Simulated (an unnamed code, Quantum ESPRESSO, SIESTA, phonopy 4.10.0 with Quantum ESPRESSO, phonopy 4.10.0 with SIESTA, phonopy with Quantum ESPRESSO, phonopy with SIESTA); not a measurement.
**NaMgBr3 (Pm-3m): converging finite-displacement phonons**

Which setting is enough for the force constants of NaMgBr3 (Pm-3m)?

Main program and level: Quantum ESPRESSO 7.5; DFT LDA, plane waves, GBRV ultrasoft pseudopotentials (first level).

Most raw output is cut from this account.

The structure was built from a prototype and need not be the compound's stable phase.

**1. The structure**

It takes space group Pm-3m (No. 221, cubic). Conventional cell: a = 5.253 Å, b = 5.253 Å, c = 5.253 Å, α = 90.00°, β = 90.00°, γ = 90.00°. Nearest to Na lie 12 Br at 3.71 Å. Mg has 6 Br at 2.63 Å nearest. Br has 2 Mg at 2.63 Å and 4 Na at 3.71 Å nearest. Farther neighbours and most contacts between anions are not listed.

**2. A first look**

A cheap run with smearing and empty bands tells whether the crystal has a gap, which sets the smearing width and the k meshes later on.

This step: DFT LDA, scalar-relativistic, plane waves, PAW; PAW set soft_1 (unnamed code).

input.yaml

```yaml
crystal:
  lattice:
    - [5.2528, 0.0, 0.0]
    - [0.0, 5.2528, 0.0]
    - [0.0, 0.0, 5.2528]
  atoms:
    - { symbol: Na, position: [0.0, 0.0, 0.0] }
    - { symbol: Mg, position: [0.5, 0.5, 0.5] }
    - { symbol: Br, position: [0.5, 0.5, 0.0] }
    - { symbol: Br, position: [0.5, 0.0, 0.5] }
    - { symbol: Br, position: [0.0, 0.5, 0.5] }
kpoints:
  mp_grid: { grid: [4, 4, 4] }
hamiltonian:
  xc: lda
  pseudopotentials: { kind: paw, paw: { folder: soft_1 }, xc_functional: pbe }
scf:
  occupations: { method: gaussian, width: 0.1 }
output:
  forces: true
  stress: true
  eigenvalues: true
```

Command:

```bash
$ dft run input.yaml --threads 4 --pin off --max-ram 9216MiB --backend cpu --events-out ev --progress --plain --runs-dir out
```

Wall time 0.64 s (4 threads of Arm Neoverse V2, shared host); peak memory 0.36 GiB; 2.1 s of CPU time.

Numbers from this step:

| Property | Result |
| --- | --- |
| pressure | -1.597 GPa |
| gap on the k-mesh | 2.615 eV |
| volume per atom | 28.99 Å³ |

A gap of 2.6 eV opens on this mesh, so the crystal is taken as an insulator; the start stands at -1.6 GPa.

**3. The level's own cell, Quantum ESPRESSO LDA**

A level has its own equilibrium cell, which is sought here; levels that aren't relaxed below take the first one's cell. Plane waves with GBRV ultrasoft potentials: the basis doesn't move with the atoms and converges with the cutoff.

This step: DFT LDA, plane waves, GBRV ultrasoft pseudopotentials (Quantum ESPRESSO 7.5).

relax.py

```python
import os
import numpy as np
from ase.io import read, write
from ase.calculators.espresso import Espresso, EspressoProfile
from ase.constraints import FixSymmetry
from ase.optimize import BFGS
from ase.filters import FrechetCellFilter

def calculator(label):
    return Espresso(profile=EspressoProfile(command='mpirun -n 4 pw.x -nk 4', pseudo_dir=os.path.abspath('pseudo')), directory=label,
                    pseudopotentials={'Na': 'Na.upf', 'Mg': 'Mg.upf', 'Br': 'Br.upf'}, kpts=(4, 4, 4),
                    input_data=dict(ecutwfc=61.0, ecutrho=366.0, occupations='smearing', smearing='gaussian', degauss=0.002, conv_thr=1e-10,
                                    mixing_beta=0.7, electron_maxstep=200, tprnfor=True, tstress=True))

atoms = read('POSCAR')
atoms.set_constraint(FixSymmetry(atoms, symprec=1e-3))
atoms.calc = calculator('relax')
opt = BFGS(FrechetCellFilter(atoms), trajectory='relax.traj')
if not opt.run(fmax=0.002, steps=80):
    raise RuntimeError('relaxation not converged')
print('cell', atoms.cell.cellpar().round(4), 'volume per atom', round(atoms.get_volume() / len(atoms), 4))
```

POSCAR

```
Na Mg Br
 1.0000000000000000
     5.2527999999999997    0.0000000000000000    0.0000000000000000
     0.0000000000000000    5.2527999999999997    0.0000000000000000
     0.0000000000000000    0.0000000000000000    5.2527999999999997
 Na  Mg  Br 
   1   1   3
Direct
  0.0000000000000000  0.0000000000000000  0.0000000000000000
  0.4999999999999999  0.4999999999999999  0.4999999999999999
  0.4999999999999999  0.4999999999999999  0.0000000000000000
  0.4999999999999999  0.0000000000000000  0.4999999999999999
  0.0000000000000000  0.4999999999999999  0.4999999999999999
```

Command:

```bash
$ python relax.py
```

The steps of the relaxation:

```tsv
step	energy less that of the first step (eV)	volume (Å³)
1	0.0000	144.93
2	-0.0035	144.57
3	-0.0415	136.27
4	-0.0418	136.89
5	-0.0418	136.84
```

```tsv
conventional cell, symmetrised	before	after	change
a (Å)	5.253	5.153	-1.9 %
b (Å)	5.253	5.153	-1.9 %
c (Å)	5.253	5.153	-1.9 %
volume (Å³/atom)	28.99	27.37	-5.6 %
```

The relaxed structure:

```
Na Mg Br
1.0
     5.15319    0.00000    0.00000
     0.00000    5.15319    0.00000
     0.00000    0.00000    5.15319
Na Mg Br
1 1 3
Direct
  0.00000 0.00000 0.00000
  0.50000 0.50000 0.50000
  0.50000 0.50000 0.00000
  0.50000 0.00000 0.50000
  0.00000 0.50000 0.50000
```

Worked out from the results:

```yaml
volume_per_atom: 27.37 Å³
```

The cutoff is raised for this step, since the stress converges more slowly than the forces and a low one would shrink the cell.

**4. Displaced cells, Quantum ESPRESSO LDA (own cell)**

At the zone centre all cells move alike, so single atoms of the unit cell are moved, by 0.02 Å along the few directions that symmetry leaves unlike. A plane-wave run of another program serves as the yardstick of the series.

forces.py

```python
import os
import numpy as np
from ase.io import read, write
from ase.calculators.espresso import Espresso, EspressoProfile
from glob import glob

def calculator(label):
    return Espresso(profile=EspressoProfile(command='mpirun -n 4 pw.x -nk 4', pseudo_dir=os.path.abspath('pseudo')), directory=label,
                    pseudopotentials={'Na': 'Na.upf', 'Mg': 'Mg.upf', 'Br': 'Br.upf'}, kpts=(4, 4, 4),
                    input_data=dict(ecutwfc=45.0, ecutrho=270.0, occupations='smearing', smearing='gaussian', degauss=0.002, conv_thr=1e-10,
                                    mixing_beta=0.7, electron_maxstep=200, tprnfor=True, tstress=False))

forces = []
for name in sorted(glob('POSCAR-*')):
    atoms = read(name, format='vasp')
    atoms.calc = calculator(name.replace('POSCAR', 'disp'))
    forces.append(atoms.get_forces())
    print(name, 'energy', round(atoms.get_potential_energy(), 6), 'eV  largest force', round(float(abs(forces[-1]).max()), 5), 'eV/A', flush=True)
np.save('forces.npy', np.array(forces))
```

POSCAR

```
Na Mg Br
 1.0000000000000000
     5.1531870999999994    0.0000000000000000    0.0000000000000000
     0.0000000000000000    5.1531870999999994    0.0000000000000000
     0.0000000000000000    0.0000000000000000    5.1531870999999994
 Na  Mg  Br 
   1   1   3
Direct
  0.0000000000000000  0.0000000000000000  0.0000000000000000
  0.5000000000000000  0.5000000000000000  0.5000000000000000
  0.5000000000000000  0.5000000000000000  0.0000000000000000
  0.5000000000000000  0.0000000000000000  0.5000000000000000
  0.0000000000000000  0.5000000000000000  0.5000000000000000
```

displace.py

```python
import phonopy
from phonopy.interface.calculator import read_crystal_structure, write_supercells_with_displacements

cell, info = read_crystal_structure('POSCAR', interface_mode='vasp')
ph = phonopy.Phonopy(cell, supercell_matrix=[1, 1, 1], primitive_matrix='P')
ph.generate_displacements(distance=0.02)
write_supercells_with_displacements('vasp', ph.supercell, ph.supercells_with_displacements)
ph.save('phonopy_disp.yaml')
print(len(ph.supercells_with_displacements), 'displaced supercells of', len(ph.supercell), 'atoms')
```

Command:

```bash
$ python displace.py
$ python forces.py
```

The largest force components lie between 0.0095 and 0.10 eV/Å. The forces are taken at 45 Ry, well under the cutoff of the relaxation, so they carry a larger basis error.

**5. Force constants by phonopy, Quantum ESPRESSO LDA (own cell)**

Forces over shifts give the constants, symmetry fills in the rest, and the drift of the forces is removed so that the acoustic modes vanish at Γ.

phonons.py

```python
import numpy as np
import phonopy

ph = phonopy.load('phonopy_disp.yaml', produce_fc=False, is_nac=False)
f = np.load('forces.npy')
ph.forces = f - f.mean(axis=1, keepdims=True)
ph.produce_force_constants()
ph.symmetrize_force_constants()
ph.run_qpoints([[0, 0, 0]])
print('THz', np.round(ph.qpoints.frequencies[0], 3))
ph.set_irreps([0, 0, 0], degeneracy_tolerance=0.05)
ph.show_irreps()
```

Command:

```bash
$ python phonons.py
```

Worked out from the results:

```
highest optical zone-centre mode (no LO-TO term) : 250.9 cm⁻¹
lowest optical zone-centre mode                  : -81.5 cm⁻¹
```

No LO-TO term; unit eigenvectors of the mass-weighted matrix. Modes at Γ, with each element's share of the kinetic energy (negative means imaginary):

```tsv
mode	frequency (cm⁻¹)	symmetry	Na %	Mg %	Br %
1	-81.5	T1u	88	0	12
2	-81.5	T1u	88	0	12
3	-81.5	T1u	88	0	12
4	0.0	T1u	8	8	84
5	0.0	T1u	8	8	84
6	0.0	T1u	8	8	84
7	16.8	T2u	0	0	100
8	16.8	T2u	0	0	100
9	16.8	T2u	0	0	100
10	81.7	T1u	4	28	69
11	81.7	T1u	4	28	69
12	81.7	T1u	4	28	69
13	250.9	T1u	0	64	36
14	250.9	T1u	0	64	36
15	250.9	T1u	0	64	36
```

Displacements in mode 3 (-81.5 cm⁻¹), the largest set to 1:
```
Na1 -0.18  1.00 -0.84
Mg2  0.00  0.02 -0.02
Br3  0.03 -0.14  0.02
Br4  0.03 -0.02  0.11
Br5  0.00 -0.14  0.11
```

Displacements in mode 10 (81.7 cm⁻¹), the largest set to 1:
```
Na1 -0.37  0.00  0.06
Mg2  1.00 -0.01 -0.15
Br3 -0.42  0.00 -0.10
Br4 -0.42  0.00  0.06
Br5  0.63  0.00  0.06
```

The lowest optical mode at Γ is imaginary, 82i cm⁻¹.

**6. Forces on displaced atoms, basis TZP**

Each added shell lets the density follow the moving atom better, at a higher cost. Strictly confined atomic orbitals (TZP) keep the basis small; forces then carry an error of the basis and a ripple from the real-space grid.

This step: DFT LDA, numerical atomic orbitals (TZP), PseudoDojo norm-conserving pseudopotentials converted to PSML (SIESTA 5.4.2).

forces.py

```python
import os
import numpy as np
from ase.io import read, write
from ase.units import Rydberg
from ase.calculators.siesta import Siesta
from ase.calculators.siesta.parameters import Species
from glob import glob

def calculator(label):
    return Siesta(label='siesta', directory=label, command='mpirun -n 4 siesta < PREFIX.fdf > PREFIX.out', xc='PW92', basis_set='TZP',
                  energy_shift=0.005 * Rydberg, mesh_cutoff=800 * Rydberg, spin='non-polarized', pseudo_path=os.path.abspath('pseudo'), symlink_pseudos=True,
                  species=[Species(symbol=e, basis_set='TZP', pseudopotential=e + '.psml') for e in ['Na', 'Mg', 'Br']],
                  fdf_arguments={'kgrid.MonkhorstPack': ['4 0 0 0.0', '0 4 0 0.0', '0 0 4 0.0'], 'SCF.DM.Tolerance': 1e-6, 'MaxSCFIterations': 200, 'SCF.MustConverge': True,
                                 'ElectronicTemperature': '0.01 eV', 'SCF.Mixer.Weight': 0.2, 'SCF.Mixer.History': 8, 'Diag.ParallelOverK': True,
                                 'Grid.CellSampling': ['0.5 0.5 0.0', '0.5 0.0 0.5', '0.0 0.5 0.5']})

forces = []
for name in sorted(glob('POSCAR-*')):
    atoms = read(name, format='vasp')
    atoms.calc = calculator(name.replace('POSCAR', 'disp'))
    forces.append(atoms.get_forces())
    print(name, 'energy', round(atoms.get_potential_energy(), 6), 'eV  largest force', round(float(abs(forces[-1]).max()), 5), 'eV/A', flush=True)
np.save('forces.npy', np.array(forces))
```

POSCAR is that of step 4.

displace.py is that of step 4.

Command:

```bash
$ python displace.py
$ python forces.py
```

The largest force components lie between 0.0095 and 0.12 eV/Å.

**7. Force constants by phonopy, basis TZP**

phonons.py is that of step 5.

Command:

```bash
$ python phonons.py
```

The highest optical mode goes from 251 cm⁻¹ in the first run to 275 cm⁻¹ in the same cell.

**8. The two compared: Quantum ESPRESSO LDA GBRV ultrasoft 45 (own cell) and SIESTA LDA TZP**

Both runs label their modes, so like is set beside like.

Numbers from this step:

```yaml
root_mean_square_difference: 28.63 cm⁻¹
largest_difference: 45.54 cm⁻¹
```

Optical modes, paired by symmetry label. Frequencies side by side, by row:

```tsv
q (reciprocal lattice)	mode	Quantum ESPRESSO LDA GBRV ultrasoft 45 (own cell) (cm⁻¹)	SIESTA LDA TZP (cm⁻¹)
0 0 0	1	-81.5	-82.69
0 0 0	2	-81.5	-82.69
0 0 0	3	-81.5	-82.69
0 0 0	7	16.8	-28.74
0 0 0	8	16.8	-28.74
0 0 0	9	16.8	-28.74
0 0 0	10	81.71	56.48
0 0 0	11	81.71	56.48
0 0 0	12	81.71	56.48
0 0 0	13	250.9	274.7
0 0 0	14	250.9	274.7
0 0 0	15	250.9	274.7
```

The largest difference on the solved modes is 45.5 cm⁻¹, 18 % of the first level's highest frequency, on a mode that goes from 17 to 29i cm⁻¹.

**9. Displaced cells, basis SZ**

Strictly confined atomic orbitals (SZ) keep the basis small; forces then carry an error of the basis and a ripple from the real-space grid.

This step: DFT LDA, numerical atomic orbitals (SZ), PseudoDojo norm-conserving pseudopotentials converted to PSML (SIESTA 5.4.2).

forces.py: that of step 6 with these lines changed.

```diff
@@ -9,5 +9,5 @@
 def calculator(label):
-    return Siesta(label='siesta', directory=label, command='mpirun -n 4 siesta < PREFIX.fdf > PREFIX.out', xc='PW92', basis_set='TZP',
+    return Siesta(label='siesta', directory=label, command='mpirun -n 4 siesta < PREFIX.fdf > PREFIX.out', xc='PW92', basis_set='SZ',
                   energy_shift=0.005 * Rydberg, mesh_cutoff=800 * Rydberg, spin='non-polarized', pseudo_path=os.path.abspath('pseudo'), symlink_pseudos=True,
-                  species=[Species(symbol=e, basis_set='TZP', pseudopotential=e + '.psml') for e in ['Na', 'Mg', 'Br']],
+                  species=[Species(symbol=e, basis_set='SZ', pseudopotential=e + '.psml') for e in ['Na', 'Mg', 'Br']],
                   fdf_arguments={'kgrid.MonkhorstPack': ['4 0 0 0.0', '0 4 0 0.0', '0 0 4 0.0'], 'SCF.DM.Tolerance': 1e-6, 'MaxSCFIterations': 200, 'SCF.MustConverge': True,
```

POSCAR is that of step 6.

displace.py is that of step 6.

Command:

```bash
$ python displace.py
$ python forces.py
```

The largest force components lie between 0.012 and 0.15 eV/Å.

**10. Force constants by phonopy, basis SZ**

phonons.py is that of step 7.

Command:

```bash
$ python phonons.py
```

The highest optical mode goes from 251 cm⁻¹ in the first run to 317 cm⁻¹ in the same cell.

**11. The two compared: Quantum ESPRESSO LDA GBRV ultrasoft 45 (own cell) and SIESTA LDA SZ**

Worked out from the results:

* root-mean-square difference: 39.45 cm⁻¹
* largest difference: 66.34 cm⁻¹

Optical modes, paired by symmetry label. Frequencies side by side, by row:

```tsv
q (reciprocal lattice)	mode	Quantum ESPRESSO LDA GBRV ultrasoft 45 (own cell) (cm⁻¹)	SIESTA LDA SZ (cm⁻¹)
0 0 0	1	-81.5	-95.9
0 0 0	2	-81.5	-95.9
0 0 0	3	-81.5	-95.9
0 0 0	7	16.8	18.66
0 0 0	8	16.8	18.66
0 0 0	9	16.8	18.66
0 0 0	10	81.71	121.9
0 0 0	11	81.71	121.9
0 0 0	12	81.71	121.9
0 0 0	13	250.9	317.2
0 0 0	14	250.9	317.2
0 0 0	15	250.9	317.2
```

The largest difference on the solved modes is 66.3 cm⁻¹, 26 % of the first level's highest frequency, on a mode that goes from 251 to 317 cm⁻¹.

**12. Forces on displaced atoms, basis SZP**

Strictly confined atomic orbitals (SZP) keep the basis small; forces then carry an error of the basis and a ripple from the real-space grid.

This step: DFT LDA, numerical atomic orbitals (SZP), PseudoDojo norm-conserving pseudopotentials converted to PSML (SIESTA 5.4.2).

forces.py: that of step 9 with these lines changed.

```diff
@@ -9,5 +9,5 @@
 def calculator(label):
-    return Siesta(label='siesta', directory=label, command='mpirun -n 4 siesta < PREFIX.fdf > PREFIX.out', xc='PW92', basis_set='SZ',
+    return Siesta(label='siesta', directory=label, command='mpirun -n 4 siesta < PREFIX.fdf > PREFIX.out', xc='PW92', basis_set='SZP',
                   energy_shift=0.005 * Rydberg, mesh_cutoff=800 * Rydberg, spin='non-polarized', pseudo_path=os.path.abspath('pseudo'), symlink_pseudos=True,
-                  species=[Species(symbol=e, basis_set='SZ', pseudopotential=e + '.psml') for e in ['Na', 'Mg', 'Br']],
+                  species=[Species(symbol=e, basis_set='SZP', pseudopotential=e + '.psml') for e in ['Na', 'Mg', 'Br']],
                   fdf_arguments={'kgrid.MonkhorstPack': ['4 0 0 0.0', '0 4 0 0.0', '0 0 4 0.0'], 'SCF.DM.Tolerance': 1e-6, 'MaxSCFIterations': 200, 'SCF.MustConverge': True,
```

POSCAR is that of step 9.

displace.py is that of step 9.

Command:

```bash
$ python displace.py
$ python forces.py
```

The largest force components lie between 0.0090 and 0.12 eV/Å.

**13. From forces to phonons, basis SZP**

phonons.py is that of step 10.

Command:

```bash
$ python phonons.py
```

The highest optical mode goes from 251 cm⁻¹ in the first run to 276 cm⁻¹ in the same cell.

**14. The two compared: Quantum ESPRESSO LDA GBRV ultrasoft 45 (own cell) and SIESTA LDA SZP**

Numbers from this step:

```
root-mean-square difference : 32.77 cm⁻¹
largest difference          : 53.61 cm⁻¹
```

Optical modes, paired by symmetry label. Frequencies side by side, by row:

```tsv
q (reciprocal lattice)	mode	Quantum ESPRESSO LDA GBRV ultrasoft 45 (own cell) (cm⁻¹)	SIESTA LDA SZP (cm⁻¹)
0 0 0	1	-81.5	-84.93
0 0 0	2	-81.5	-84.93
0 0 0	3	-81.5	-84.93
0 0 0	7	16.8	-36.81
0 0 0	8	16.8	-36.81
0 0 0	9	16.8	-36.81
0 0 0	10	81.71	53.98
0 0 0	11	81.71	53.98
0 0 0	12	81.71	53.98
0 0 0	13	250.9	276.2
0 0 0	14	250.9	276.2
0 0 0	15	250.9	276.2
```

The largest difference on the solved modes is 53.6 cm⁻¹, 21 % of the first level's highest frequency, on a mode that goes from 17 to 37i cm⁻¹.

**15. Forces on displaced atoms, basis DZ**

Strictly confined atomic orbitals (DZ) keep the basis small; forces then carry an error of the basis and a ripple from the real-space grid.

This step: DFT LDA, numerical atomic orbitals (DZ), PseudoDojo norm-conserving pseudopotentials converted to PSML (SIESTA 5.4.2).

forces.py: that of step 12 with these lines changed.

```diff
@@ -9,5 +9,5 @@
 def calculator(label):
-    return Siesta(label='siesta', directory=label, command='mpirun -n 4 siesta < PREFIX.fdf > PREFIX.out', xc='PW92', basis_set='SZP',
+    return Siesta(label='siesta', directory=label, command='mpirun -n 4 siesta < PREFIX.fdf > PREFIX.out', xc='PW92', basis_set='DZ',
                   energy_shift=0.005 * Rydberg, mesh_cutoff=800 * Rydberg, spin='non-polarized', pseudo_path=os.path.abspath('pseudo'), symlink_pseudos=True,
-                  species=[Species(symbol=e, basis_set='SZP', pseudopotential=e + '.psml') for e in ['Na', 'Mg', 'Br']],
+                  species=[Species(symbol=e, basis_set='DZ', pseudopotential=e + '.psml') for e in ['Na', 'Mg', 'Br']],
                   fdf_arguments={'kgrid.MonkhorstPack': ['4 0 0 0.0', '0 4 0 0.0', '0 0 4 0.0'], 'SCF.DM.Tolerance': 1e-6, 'MaxSCFIterations': 200, 'SCF.MustConverge': True,
```

POSCAR is that of step 12.

displace.py is that of step 12.

Command:

```bash
$ python displace.py
$ python forces.py
```

The largest force components lie between 0.014 and 0.16 eV/Å.

**16. Force constants by phonopy, basis DZ**

phonons.py is that of step 13.

Command:

```bash
$ python phonons.py
```

The highest optical mode goes from 251 cm⁻¹ in the first run to 342 cm⁻¹ in the same cell.

**17. The two compared: Quantum ESPRESSO LDA GBRV ultrasoft 45 (own cell) and SIESTA LDA DZ**

Numbers from this step:

| Quantity | Value |
| --- | --- |
| root-mean-square difference | 52.31 cm⁻¹ |
| largest difference | 91.2 cm⁻¹ |

Optical modes, paired by symmetry label. Frequencies side by side, by row:

```tsv
q (reciprocal lattice)	mode	Quantum ESPRESSO LDA GBRV ultrasoft 45 (own cell) (cm⁻¹)	SIESTA LDA DZ (cm⁻¹)
0 0 0	1	-81.5	-107.8
0 0 0	2	-81.5	-107.8
0 0 0	3	-81.5	-107.8
0 0 0	7	16.8	-21.6
0 0 0	8	16.8	-21.6
0 0 0	9	16.8	-21.6
0 0 0	10	81.71	103.2
0 0 0	11	81.71	103.2
0 0 0	12	81.71	103.2
0 0 0	13	250.9	342.1
0 0 0	14	250.9	342.1
0 0 0	15	250.9	342.1
```

The largest difference on the solved modes is 91.2 cm⁻¹, 36 % of the first level's highest frequency, on a mode that goes from 251 to 342 cm⁻¹.

(Continued in part 2 of 2.)

[Host names and launcher messages were left out of these logs when they were recorded.]

[Logs are printed without paths, hosts, clocks, repeated set-up lines and the standing remarks that a program may print on its own settings, such as how far it seeks lower states.]

[Hosts, paths, dates, database ids (printed as entryN), source tags and the programs' standing remarks are cut or masked in the printed files.]
